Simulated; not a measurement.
# C2H4 on Al(111), ontop start, 2x2 cell: work function, bands and core levels

Wanted: core-level shifts and unfolded surface bands for C2H4 on Al(111), ontop start, 2x2 cell.

Program: an electronic-structure code. Level of theory: DFT, PBE, plane-wave PAW, default files, scalar-relativistic. Results are calculated unless marked as measured.

### Step 1. Starting point

The cell holds 4 atoms: 4 Al. Cell: a = 2.857 Å, b = 2.857 Å, c = 21.997 Å, α = 90.0°, β = 90.0°, γ = 60.0°. It derives from Al. Vacuum lies along c.

As a file:

```cif
data_structure
_symmetry_space_group_name_H-M 'P 1'
_symmetry_Int_Tables_number 1
_cell_length_a 2.8567
_cell_length_b 2.8567
_cell_length_c 21.9975
_cell_angle_alpha 90.000
_cell_angle_beta 90.000
_cell_angle_gamma 60.000
_cell_volume 155.47
loop_
_atom_site_label
_atom_site_type_symbol
_atom_site_fract_x
_atom_site_fract_y
_atom_site_fract_z
_atom_site_occupancy
Al1 Al 0.00000 0.00000 0.65905 1
Al2 Al 0.66667 0.66667 0.55302 1
Al3 Al 0.33333 0.33333 0.44698 1
Al4 Al 0.00000 0.00000 0.34095 1
```

### Step 2. The clean face

The clean face is the reference for what the added atoms change.

Contents of input.yaml:

```yaml
crystal:
  lattice:
    - [2.856711396, 0.0, 0.0]
    - [1.428355698, 2.4739846402, 0.0]
    - [0.0, 0.0, 21.9974852626]
  atoms:
    - { symbol: Al, position: [0.0, 0.0, 0.659051937] }
    - { symbol: Al, position: [0.666666667, 0.666666667, 0.553017312] }
    - { symbol: Al, position: [0.333333333, 0.333333333, 0.446982688] }
    - { symbol: Al, position: [0.0, 0.0, 0.340948063] }
kpoints:
  mp_grid: { grid: [18, 18, 1] }
scf:
  occupations: { method: fermi_dirac, width: 0.05 }
  n_extra_bands: 12
hamiltonian:
  xc: pbe
  pseudopotentials: { kind: paw }
output:
  forces: true
  write_potential: true
  volumetric_format: []
  dos:
    projected: true
    de: 0.05
    e_range: [-30, 12]
    method: { smearing: { sigma: 0.1, scheme: gaussian } }
efield:
  axis: 3
  dipole_correction: true
relax:
  f_tol: 0.03
  max_steps: 50
  constraints: [{ sites: [2, 3] }]
```

On the command line:

```console
$ dft run input.yaml --threads 4 --pin off --max-ram 12288MiB --backend cpu --events-out ev --progress --plain --runs-dir out
```

Numbers of over 12 decimals in the logs are rounded to 6 here.

Log:

```text
scf.n_extra_bands = 12 over 6 filled bands (N_el = 12.0): the run solves 18 bands
Engine: dft, aarch64-unknown-linux-gnu
Pseudopotentials: kind: paw
Pseudopotential: Al, paw, valence charge 3, recommended cutoff 420 eV (normal), Al.paw
Functional definition: PBE
  parameter kappa = 0.804
  parameter beta = 0.066725
  exchange = pbe_x(kappa = kappa, mu = beta*pi^2/3)
  correlation = pbe_c(beta = beta)
Crystal: 4 atoms, lattice volume = 155.466 Å³
Basis set: ecut = 420 eV, 3061 PW (Γ), exchange–correlation on 40×40×300 points (8 copies of the dense FFT grid, shifted against one another)
Bands: 18, of which v1, the nominal top of the filled ones, is band 6 counted from 1 (5 counted from 0)
Symmetry: 6 space group operations
k-points: 37 of 324 (time reversal used)
Non-local potential: Al, projectors of the file, l = 0: 2, l = 1: 2, l = 2: 1
PAW form: soft (Blöchl's): semilocal exchange-correlation on the pseudo side does not see the compensation charge
PAW one-centre angular grid: Al, 110 points (default); XC on 64 Gauss nodes
Initial density: superposition of atomic densities (neutral atoms: chi_scale 0, normalization atom), corrected by the library's trained network
Initial wavefunctions: pseudopotential atomic-orbital guess
Functional: x = pbe(κ = 0.804, μ = 0.219515), c = pbe(β = 0.066725)
SCF iter   1: F=—  HF=-2149.258713 eV  |F-HF|=—  |Δ(HF+E_count)|=         —  Δρ=1.41e-3  dr2=3.94e-2  ethr=1.77e-3  p=0.000 e·Å  D=4.05e-14 V/Å  ΔV_dip=-0.00 eV  dr2_dipole=4.36e-8  V_vac-E_F(+/−)=3.98/3.98 eV  ⟨swp⟩=8.9  Hψ=5531  notcnv=0  defer=60
efield: sawtooth ramp at fractional position 0.9500 (placed from the atoms, in the widest stretch of the axis that holds none; the zero of the levels goes with the place), width 0.1000; the density the first Hamiltonian is built on has a dipole p = 0.000 e·Å; the dipole correction subtracts the counter field D = 4.05e-14 V/Å, which shifts the + side's vacuum level by -0.00 eV against the − side's; the planar-averaged density in the ramp window peaks in size at 1.0e-4 e/Å³
preconditioner: auto → LDOS  [metal: Δε(μ)=0.020 eV  Ē_g=9.222 eV  σ=0.050 eV  W_gap=0.10  n_scr=12 (ndim 8)  ℏωp=10.3 eV  f_vac=0.460  D(μ)=2.35/eV (n_scr^D=10)  β→1.0]
SCF iter   2: F=—  HF=-2149.256720 eV  |F-HF|=—  |Δ(HF+E_count)|=   1.99e-3  Δρ=5.84e-4  dr2=1.65e-3  ethr=3.28e-4  p=0.000 e·Å  D=3.69e-7 V/Å  ΔV_dip=-0.00 eV  dr2_dipole=3.10e-8  V_vac-E_F(+/−)=4.06/4.06 eV  ⟨swp⟩=2.3  Hψ=1138  notcnv=0  defer=152
SCF iter   3: F=—  HF=-2149.256719 eV  |F-HF|=—  |Δ(HF+E_count)|=   7.63e-7  Δρ=2.84e-4  dr2=7.99e-4  ethr=1.38e-5  p=-0.000 e·Å  D=-4.83e-7 V/Å  ΔV_dip=0.00 eV  dr2_dipole=4.70e-10  V_vac-E_F(+/−)=4.05/4.05 eV  ⟨swp⟩=2.7  Hψ=806  notcnv=0  defer=154
iter 4 did not close the SCF: its close was put off for the readings that it lacked (scf_convergence_deferred on its scf_iter line)
SCF iter   4: F=-2149.256638 eV  HF=-2149.256644 eV  |F-HF|=6.16e-6  |Δ(HF+E_count)|=   7.53e-5  Δρ=4.38e-5  dr2=1.20e-5  ethr=6.66e-6  p=0.000 e·Å  D=5.13e-8 V/Å  ΔV_dip=-0.00 eV  dr2_dipole=4.01e-11  V_vac-E_F(+/−)=4.05/4.05 eV  ⟨swp⟩=2.0  Hψ=650  notcnv=0  defer=154
iter 5 did not close the SCF: its close was put off for the readings that it lacked (scf_convergence_deferred on its scf_iter line)
SCF iter   5: F=-2149.256645 eV  HF=-2149.256645 eV  |F-HF|=1.73e-7  |Δ(HF+E_count)|=   9.80e-7  Δρ=9.72e-6  dr2=3.26e-7  ethr=1.00e-7  p=0.000 e·Å  D=7.69e-8 V/Å  ΔV_dip=-0.00 eV  dr2_dipole=1.19e-11  V_vac-E_F(+/−)=4.05/4.05 eV  ⟨swp⟩=2.3  Hψ=844  notcnv=0  defer=154
SCF iter   6: F=-2149.256645 eV  HF=-2149.256645 eV  |F-HF|=1.17e-8  |Δ(HF+E_count)|=   2.90e-7  Δρ=2.22e-6  dr2=4.27e-8  ethr=2.71e-9  p=0.000 e·Å  D=3.57e-8 V/Å  ΔV_dip=-0.00 eV  dr2_dipole=2.31e-13  V_vac-E_F(+/−)=4.05/4.05 eV  ⟨swp⟩=13.1  Hψ=4827  notcnv=0
SCF 1 converged in 6 iterations: F = -2149.256645 eV  dr2 = 4.27e-8
  greatest PAW one-centre occupation: 0.464 electrons in one spin orbital (limit 2), on the Al atom at site 3 (counted from 0), in its partial waves of l = 0
relax step   1: F+E_penalty+E_count = -2149.25664547 eV  Δ(F+E_penalty+E_count) = +0.000e0 eV  max|allowed force component| = 1.258e-1 eV/Å  Δτ_max = 0.0000 Å  (6 SCF iters, dr2 threshold 2.25e-5 eV, accepted)
Initial density: handed on by an earlier stage of this run
Initial wavefunctions: those handed on with the density
iter 1 solved again at ethr=1.70e-4 eV; its pass at ethr=3.10e-3 eV (dr2=2.04e-2 eV) is discarded
SCF iter   1: F=—  HF=-2149.260152 eV  |F-HF|=—  |Δ(HF+E_count)|=         —  Δρ=9.79e-4  dr2=2.04e-2  ethr=1.70e-4  p=0.000 e·Å  D=3.54e-8 V/Å  ΔV_dip=-0.00 eV  dr2_dipole=3.78e-3  V_vac-E_F(+/−)=4.04/4.04 eV  ⟨swp⟩=1.9  Hψ=2783  notcnv=0  defer=170
efield: sawtooth ramp at fractional position 0.9500 (handed on by an earlier solve), width 0.1000; the density the first Hamiltonian is built on has a dipole p = 0.000 e·Å; the dipole correction subtracts the counter field D = 3.54e-8 V/Å, which shifts the + side's vacuum level by -0.00 eV against the − side's; the planar-averaged density in the ramp window peaks in size at 3.2e-6 e/Å³
preconditioner: auto → LDOS  [metal: Δε(μ)=0.019 eV  Ē_g=9.219 eV  σ=0.050 eV  W_gap=0.10  n_scr=12 (ndim 8)  ℏωp=10.3 eV  f_vac=0.459  D(μ)=2.31/eV (n_scr^D=10)  β→1.0]
SCF iter   2: F=—  HF=-2149.258723 eV  |F-HF|=—  |Δ(HF+E_count)|=   1.43e-3  Δρ=5.60e-4  dr2=2.00e-3  ethr=1.70e-4  p=-0.000 e·Å  D=-6.16e-5 V/Å  ΔV_dip=0.00 eV  dr2_dipole=4.09e-4  V_vac-E_F(+/−)=4.03/4.03 eV  ⟨swp⟩=2.0  Hψ=657  notcnv=0  defer=170
SCF iter   3: F=—  HF=-2149.258476 eV  |F-HF|=—  |Δ(HF+E_count)|=   2.47e-4  Δρ=2.33e-4  dr2=6.11e-4  ethr=1.67e-5  p=0.000 e·Å  D=1.44e-4 V/Å  ΔV_dip=-0.00 eV  dr2_dipole=5.71e-5  V_vac-E_F(+/−)=4.03/4.03 eV  ⟨swp⟩=2.2  Hψ=835  notcnv=0  defer=170
SCF iter   4: F=—  HF=-2149.258431 eV  |F-HF|=—  |Δ(HF+E_count)|=   4.47e-5  Δρ=2.18e-5  dr2=2.16e-6  ethr=5.09e-6  p=0.000 e·Å  D=1.96e-4 V/Å  ΔV_dip=-0.00 eV  dr2_dipole=7.74e-7  V_vac-E_F(+/−)=4.02/4.03 eV  ⟨swp⟩=1.7  Hψ=652  notcnv=0  defer=170
SCF iter   5: F=-2149.258434 eV  HF=-2149.258434 eV  |F-HF|=2.43e-7  |Δ(HF+E_count)|=   3.20e-6  Δρ=8.48e-6  dr2=4.65e-7  ethr=8.25e-9  p=0.000 e·Å  D=2.20e-4 V/Å  ΔV_dip=-0.00 eV  dr2_dipole=3.25e-9  V_vac-E_F(+/−)=4.02/4.03 eV  ⟨swp⟩=16.1  Hψ=4941  notcnv=0
SCF 2 converged in 5 iterations: F = -2149.258434 eV  dr2 = 4.65e-7
  greatest PAW one-centre occupation: 0.464 electrons in one spin orbital (limit 2), on the Al atom at site 0 (counted from 0), in its partial waves of l = 0
relax step   2: F+E_penalty+E_count = -2149.25843415 eV  Δ(F+E_penalty+E_count) = -1.789e-3 eV  max|allowed force component| = 3.864e-2 eV/Å  Δτ_max = 0.0430 Å  (5 SCF iters, dr2 threshold 9.90e-7 eV, accepted)
SCF iter   1: F=—  HF=-2149.258630 eV  |F-HF|=—  |Δ(HF+E_count)|=         —  Δρ=1.96e-4  dr2=6.71e-4  ethr=3.98e-5  p=0.000 e·Å  D=2.20e-4 V/Å  ΔV_dip=-0.00 eV  dr2_dipole=1.14e-4  V_vac-E_F(+/−)=4.03/4.03 eV  ⟨swp⟩=2.6  Hψ=1719  notcnv=0  defer=166
efield: sawtooth ramp at fractional position 0.9500 (handed on by an earlier solve), width 0.1000; the density the first Hamiltonian is built on has a dipole p = 0.000 e·Å; the dipole correction subtracts the counter field D = 2.20e-4 V/Å, which shifts the + side's vacuum level by -0.00 eV against the − side's; the planar-averaged density in the ramp window peaks in size at 3.0e-6 e/Å³
preconditioner: auto → LDOS  [metal: Δε(μ)=0.036 eV  Ē_g=9.212 eV  σ=0.050 eV  W_gap=0.17  n_scr=12 (ndim 8)  ℏωp=10.3 eV  f_vac=0.460  D(μ)=2.30/eV (n_scr^D=10)  β→1.0]
SCF iter   2: F=—  HF=-2149.258555 eV  |F-HF|=—  |Δ(HF+E_count)|=   7.51e-5  Δρ=1.40e-4  dr2=1.00e-4  ethr=5.59e-6  p=0.000 e·Å  D=2.48e-4 V/Å  ΔV_dip=-0.01 eV  dr2_dipole=1.07e-5  V_vac-E_F(+/−)=4.02/4.03 eV  ⟨swp⟩=1.4  Hψ=1001  notcnv=0  defer=166
SCF iter   3: F=—  HF=-2149.258548 eV  |F-HF|=—  |Δ(HF+E_count)|=   6.99e-6  Δρ=2.71e-5  dr2=1.23e-5  ethr=8.37e-7  p=0.000 e·Å  D=1.56e-4 V/Å  ΔV_dip=-0.00 eV  dr2_dipole=3.28e-6  V_vac-E_F(+/−)=4.02/4.03 eV  ⟨swp⟩=2.5  Hψ=777  notcnv=0  defer=166
SCF iter   4: F=—  HF=-2149.258574 eV  |F-HF|=—  |Δ(HF+E_count)|=   2.55e-5  Δρ=8.01e-6  dr2=1.25e-6  ethr=1.03e-7  p=0.000 e·Å  D=1.22e-4 V/Å  ΔV_dip=-0.00 eV  dr2_dipole=2.57e-7  V_vac-E_F(+/−)=4.02/4.03 eV  ⟨swp⟩=1.5  Hψ=538  notcnv=0  defer=166
SCF iter   5: F=-2149.258574 eV  HF=-2149.258574 eV  |F-HF|=5.18e-9  |Δ(HF+E_count)|=   2.66e-8  Δρ=1.91e-6  dr2=2.39e-8  ethr=8.33e-10  p=0.000 e·Å  D=1.18e-4 V/Å  ΔV_dip=-0.00 eV  dr2_dipole=6.99e-9  V_vac-E_F(+/−)=4.02/4.03 eV  ⟨swp⟩=11.8  Hψ=4067  notcnv=0
SCF 3 converged in 5 iterations: F = -2149.258574 eV  dr2 = 2.39e-8
relax step   3: F+E_penalty+E_count = -2149.25857386 eV  Δ(F+E_penalty+E_count) = -1.397e-4 eV  max|allowed force component| = 3.446e-3 eV/Å  Δτ_max = 0.0055 Å  (5 SCF iters, accepted)
NSCF: frozen V_eff on 37 k-points
the band table was solved once a step of the walk had ended and its energy, with any forces and stress, was formed, with the checks that follow a solve (5972 applications of the Hamiltonian). They found nothing against the state; the energy, forces and stress were not computed again (output.eigenvalues in the input reference)
WARN: The input density's exchange-correlation potential varies sharply where the density is thin. Do not read a vacuum level from v_tot or v_xc, or from such a field of the output density. On a cell that repeats whose density bears no net charge and no dipole along the vacuum's axis use v_es (v_loc + v_h of the components); under efield.dipole_correction with no amplitude use v_es + v_field, which holds any external [...]
SCF converged after 5 iterations
Free energy (F): -2149.258574 eV
Harris-Foulkes:  -2149.258574 eV  (|F-HF|=5.18e-9)
Internal energy: -2149.240118 eV  (E = F + TS)
E sigma→0 (E₀):  -2149.249346 eV
Entropy (-TS):   -0.018456 eV (-4.614 meV/atom)
Fermi energy:    1.109540 eV
Dipole field:    D = -0.000010 V/Å  (p = -0.000008 e·Å, saw-weighted, corrected)
Work function:   Φ+ = 4.0248 eV   Φ− = 4.0246 eV
Levels:          The Fermi level and band energies are counted from a zero that moves with the ramp; work functions are not
--- Per-component energies (eV) ---
  E_band       = -36.810086
  E_kinetic    = 87.737833
  E_local      = -2239.659421  (includes V_loc(G=0)·N_el)
  E_nonlocal   = 41.740702
  E_hartree    = 1100.516776
  E_xc         = -156.907734
  E_vxc        = -113.085475  (∫ρ·V_xc dr)
  E_paw        = -1869.248704  (= ΣΔE_a)
  E_vpaw       = -14.574711  (= ΣTr[D̂ρ^β])
  E_aug_tail   = -0.000009  (compensation charges beyond the density's cutoff)
  E_efield     = 0.000000  (sawtooth field / dipole correction)
  E_vefield    = -0.000002  (∫n·V_field dr)
  E_ewald      = 886.580439
  E_smearing   = -0.018456  (= −TS)
  E_closure    = -0.000000  (closes the sum)
  Σ components = -2149.258574   (vs F -2149.258574, Δ=0.00e0)
--- Forces (eV/Å), atoms counted from 1 ---
  atom   1  Al     0.00000000    -0.00000000     0.00344603
  atom   2  Al    -0.00000000    -0.00000000    -0.00254948
  atom   3  Al     0.00000000     0.00000000     0.02729552
  atom   4  Al     0.00000000     0.00000000    -0.02816870
  max |Σ_I F_I| component: 2.34e-5 eV/Å
--- Band table (eV; the first three rows and the last of 37) ---
  k-point 0: bands = [... 2 lower, -7.0033, -4.7404, -2.2777, 0.6417, 3.2028, 4.6949, 5.0658, 6.6550, ... 8 higher]
  k-point 1: bands = [... 2 lower, -6.9298, -4.6670, -2.2078, 0.7114, 3.2724, 4.7676, 5.1396, 6.7259, ... 8 higher]
  k-point 2: bands = [... 2 lower, -6.7096, -4.4473, -1.9983, 0.9193, 3.4787, 4.9838, 5.3596, 6.9304, ... 8 higher]
  k-point 36: bands = [... 2 lower, -1.8675, -0.9567, -0.9490, -0.8224, 0.4838, 0.4847, 1.5028, 3.0262, ... 8 higher]
--- Relaxed structure (3 steps of the walk, 3 accepted, 0 SCFs on fresh bases) ---
  F+E_penalty+E_count = -2149.25857386 eV   max|allowed force component| = 3.446e-3 eV/Å
  atoms:
    - { symbol: Al, position: [-1.1031552395602775e-18, 0, 0.657762] }
    - { symbol: Al, position: [0.666667, 0.666667, 0.551293] }
    - { symbol: Al, position: [0.333333, 0.333333, 0.446983] }
    - { symbol: Al, position: [0.0, 0.0, 0.340948] }
```

Run time: 7 s. Hardware: 4 threads of Arm Neoverse V1, shared host; peak memory 0.42 GiB.

Relaxation path:

```
step  energy less that of the first step (eV)  largest force component (eV/Å)
   1                                   0.0000                          0.1258
   2                                  -0.0018                          0.0386
   3                                  -0.0019                          0.0034
```

Forces are held to the 6 operations that the run works with; a distortion that breaks them can't arise in this run.

The atoms that moved most (Å):

```
atom     dx     dy      dz  length
 Al2  0.000  0.000  -0.038   0.038
 Al1  0.000  0.000  -0.028   0.028
```

Final coordinates:

```xyz
4
Lattice="2.8567 0.0000 0.0000 1.4284 2.4740 0.0000 0.0000 0.0000 21.9975" Properties=species:S:1:pos:R:3
Al    0.0000    0.0000   14.4691
Al    2.8567    1.6493   12.1271
Al    1.4284    0.8247    9.8325
Al    0.0000    0.0000    7.5000
```

This step gave:

- free energy: -2149.2586 eV
- energy at zero smearing: -2149.2493 eV
- smearing term TS: 0.01846 eV
- Fermi energy: 1.110 eV
- symmetry operations: 6
- zero of energy: Fermi level
- share of occupied states in no projected shell: 0.0161 of the occupied states in the window
- DOS at the Fermi level: 2.296 states/eV/cell
- work function, upper face: 4.024 eV
- work function, lower face: 4.026 eV

This run's widths, added to any smearing of the DOS itself: Gaussian 0.45 eV, Lorentzian 0.1 eV. The intensity by binding energy, zero at the Fermi level; values in % of the maximum within 13 eV:

```
binding energy (eV)  21.2 eV  40.8 eV  1486.7 eV  5414.7 eV  5950 eV
               -1.0     1.56     1.56       1.56       1.53     1.52
               -0.5     5.28     5.18       5.29       5.22     5.22
                0.0     64.2     63.4       64.2       63.2     63.1
                0.5     96.7     97.1       96.3       94.2     94.1
                1.0     99.3     96.0       99.5       98.7     98.7
                1.5     93.0     96.1       91.7       88.7     88.6
                2.0     70.7     79.8       68.4       63.7     63.6
                2.5     81.2     91.3       78.5       73.1     72.9
                3.0     90.7     98.2       88.5       83.7     83.6
                3.5     78.6     80.2       77.7       75.5     75.4
                4.0     86.8     83.7       87.0       85.9     85.8
                4.5     83.6     79.3       84.1       83.8     83.8
                5.0     89.7     82.6       90.8       91.2     91.2
                5.5     88.4     79.9       89.8       90.9     90.9
                6.0     74.7     69.7       75.3       75.2     75.2
                6.5     59.1     55.9       59.4       58.9     58.9
                7.0     65.9     61.7       66.2       65.9     65.9
                7.5     62.9     57.7       63.4       63.6     63.6
                8.0     60.9     54.4       61.8       62.3     62.3
                8.5     43.9     39.0       44.7       45.0     45.0
                9.0     45.0     38.6       46.2       47.0     47.0
                9.5     45.8     37.1       47.6       49.1     49.2
               10.0     30.3     22.9       32.1       33.5     33.6
               10.5     28.9     19.7       31.1       33.4     33.4
               11.0     8.61     5.68       9.32       10.1     10.1
               11.5        -    0.809       1.11       1.16     1.16
               12.0        -    0.468      0.592      0.610    0.611
               12.5        -    0.341      0.415      0.425    0.425
```

Maxima picked by a test of local sharpness, so broad peaks and shoulders can be missing; peaks within 0.45 eV of a curve's cut are left out. Valence peaks, by row, the first 40 of 53 rows:

```
photon energy (eV)  binding energy (eV)  height (% of the maximum within 13 eV)  main shell  its share (%)
              21.2                 10.4                                   29.58       Al 3s          92.48
              21.2                 9.35                                   48.27       Al 3s          86.98
              21.2                 8.75                                   46.42       Al 3s          83.96
              21.2                 7.75                                   64.96       Al 3s          83.86
              21.2                  7.1                                   66.99       Al 3s          82.04
              21.2                 6.05                                   75.05       Al 3s          81.99
              21.2                 5.25                                   98.23       Al 3s          83.28
              21.2                 4.25                                    89.2       Al 3s          80.88
              21.2                  2.9                                   91.98       Al 3s          73.57
              21.2                 1.55                                   93.17       Al 3s          76.38
              21.2                  0.9                                     100       Al 3s          80.77
              21.2                 0.35                                   97.05       Al 3s          78.18
              40.8                  9.3                                   39.83       Al 3s           64.7
              40.8                 8.75                                   40.58       Al 3s          58.99
              40.8                  7.7                                   58.88       Al 3s          59.94
              40.8                  7.1                                   62.34       Al 3s          56.35
              40.8                 6.05                                   70.43       Al 3s          55.72
              40.8                 5.25                                   90.23       Al 3s           57.4
              40.8                  4.2                                   85.33       Al 3s          52.83
              40.8                  2.9                                     100       Al 3p          57.26
              40.8                  1.6                                   97.87       Al 3p          54.48
              40.8                 0.85                                   98.06       Al 3s          52.47
              40.8                 0.35                                   98.17       Al 3p          51.91
              1487                 10.4                                   31.77       Al 3s          95.22
              1487                 9.35                                   49.92       Al 3s          91.35
              1487                  8.8                                   47.49       Al 3s          89.39
              1487                 7.75                                   65.68       Al 3s          89.08
              1487                  7.1                                   67.44       Al 3s          87.82
              1487                 6.05                                   75.53       Al 3s          87.84
              1487                 5.25                                   99.49       Al 3s          88.81
              1487                 4.25                                    89.6       Al 3s           87.1
              1487                  2.9                                   89.59       Al 3s          81.63
              1487                 0.95                                     100       Al 3s          87.28
              5415                 10.4                                   33.88       Al 3s          98.91
              5415                 9.35                                   51.34       Al 3s          97.96
              5415                  8.8                                   48.05       Al 3s          97.46
              5415                 7.75                                   66.07       Al 3s          97.37
              5415                  7.1                                   67.17       Al 3s          97.04
              5415                    6                                   75.39       Al 3s          97.13
              5415                 5.25                                     100       Al 3s          97.31
```

[end of part 1 of 5]

[Logs are printed without paths, hosts, clocks, repeated set-up lines and the standing remarks that a program may print on its own settings, such as how far it seeks lower states.]

[Hosts, paths, dates, database ids (printed as entryN), source tags and the programs' standing remarks are cut or masked in the printed files.]

[Maps of the electrostatic potential energy from the program leave out the sawtooth potential of an applied field or a dipole correction, so their vacuum need not be flat; work functions include it.]
